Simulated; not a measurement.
```cif
data_zrscti4
_symmetry_space_group_name_H-M 'F-43m'
_symmetry_Int_Tables_number 216
_cell_length_a 7.8588
_cell_length_b 7.8588
_cell_length_c 7.8588
_cell_angle_alpha 90.000
_cell_angle_beta 90.000
_cell_angle_gamma 90.000
_cell_volume 485.36
loop_
_atom_site_label
_atom_site_type_symbol
_atom_site_symmetry_multiplicity
_atom_site_Wyckoff_symbol
_atom_site_fract_x
_atom_site_fract_y
_atom_site_fract_z
_atom_site_occupancy
Zr1 Zr 4 d 0.25000 0.25000 0.75000 1
Ti1 Ti 16 e 0.37710 0.12290 0.12290 1
Sc1 Sc 4 a 0.00000 0.00000 0.00000 1
_calc_subject 'ZrScTi4, from a guessed structure to a relaxed one'
_calc_method 'DFT, r2SCAN, plane-wave PAW, files of the set soft_1, scalar-relativistic, no spin, cell and ions relaxed at zero pressure; PAW set soft_1'
_calc_program 'unnamed code'
_calc_settings 'cutoff 500 eV, 6×6×6 k-mesh, Fermi-Dirac occupations, smearing width 0.05 eV, PAW set soft 1'
_calc_cost '1 run, 18 s in all on 4 threads of Intel Xeon at 2.60GHz (Ice Lake), shared host (the runs of this entry)'
_calc_notes 'The runs have no spin, and magnetism wasn’t tested.'
_calc_space_group_relaxed 'F-43m'
_calc_conventional_cell 'a = 7.859, b = 7.859, c = 7.859 Å; α = 90.0°, β = 90.0°, γ = 90.0°'
_calc_volume_per_atom '20.22 Å³ (guess 17.66)'
```

[Logs are printed without paths, hosts, clocks, repeated set-up lines and the standing remarks that a program may print on its own settings, such as how far it seeks lower states.]

[Hosts, paths, dates, database ids (printed as entryN), source tags and the programs' standing remarks are cut or masked in the printed files.]
